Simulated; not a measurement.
## BP monolayer: optical mode 3 E' to A1 single part against strain, fitted and tested on a withheld row

System: BP monolayer, 1 B and 1 P in the cell. From the study “BP monolayer: modes against uniaxial strain along a, the zigzag direction, with the width clamped”.

Method: DFT LDA, scalar-relativistic, plane waves, PAW; PAW set soft_1. Settings shared by all rows: cutoff 420 eV, 12×12×1 k-mesh. The width is clamped, so the contraction across the strain that a free sheet shows is left out. These are harmonic frequencies at zero temperature: anharmonic shifts, linewidths and thermal expansion are left out. The starting cell was built on a prototype and not taken from a measurement. The PAW files were made for PBE; the program adapts parts of them to the functional of the run, but their partial waves stay those of PBE, an approximation that was not tested in this session. Only the zone centre was solved, so an instability at another wavevector cannot show here. In a sheet the LO-TO splitting vanishes at the zone centre, so no such term is missing here.

Optical modes are counted from below at rest and tracked from member to member by their patterns, and modes that stay within 0.3 cm⁻¹ of each other stand once; the cell is clamped and the atoms are relaxed.

Computed values, one withheld:

```csv
strain (%),optical mode 3 E' to A1 single part (cm⁻¹)
-3,1032.0
-2,1014.1
-1,997.1
0,981.0
1,?
2,951.4
3,937.9
4,925.2
5,913.3
```

**Question.** Fit the rows given and predict the optical mode 3 E' to A1 single part at strain = 1 %.

**Law.** A mode that keeps its pattern shifts smoothly with strain, linearly at first; a cubic holds the slope and its change. In symbols, ω = c0 + c1 x + c2 x² + c3 x³, x in %, with optical mode 3 E' to A1 single part in cm⁻¹.

**Fit.** Least squares on 8 rows gives c0 = 980.999, c1 = -15.659, c2 = 0.43868 and c3 = -0.0029461.

| strain (%) | computed | fit | computed − fit |
| --- | --- | --- | --- |
| -3 | 1032.0 | 1032.00 | 0.00 |
| -2 | 1014.1 | 1014.10 | 0.00 |
| -1 | 997.1 | 997.10 | 0.00 |
| 0 | 981.0 | 981.00 | 0.00 |
| 2 | 951.4 | 951.41 | -0.01 |
| 3 | 937.9 | 937.89 | 0.01 |
| 4 | 925.2 | 925.19 | 0.01 |
| 5 | 913.3 | 913.30 | 0.00 |

At zero strain the mode shifts by -15.7 cm⁻¹, or -1.6 %, for each percent of strain.

**Prediction.** At strain = 1 % the law predicts 965.78 cm⁻¹. The computed value is 965.8 cm⁻¹, within one unit of its last digit of the prediction. The row lies between fitted rows, so this is an interpolation. The miss is of the size of the rounding of the printed values.

Measured cost of this study's runs, whether or not they are used above (LDA, BP, 2 atoms, k-mesh 12×12×1, cutoff 420 eV), all on 4 threads of Arm Neoverse V1, shared host:

| run | runs | wall time |
| --- | --- | --- |
| cell relaxation | 2 | 5.2 to 7 s each |
| DFPT phonons | 9 | 8.8 to 11 s each |
| relaxation of atoms | 8 | 11 s each |

[Logs are printed without paths, hosts, clocks, repeated set-up lines and the standing remarks that a program may print on its own settings, such as how far it seeks lower states.]

[Hosts, paths, dates, database ids (printed as entryN), source tags and the programs' standing remarks are cut or masked in the printed files.]
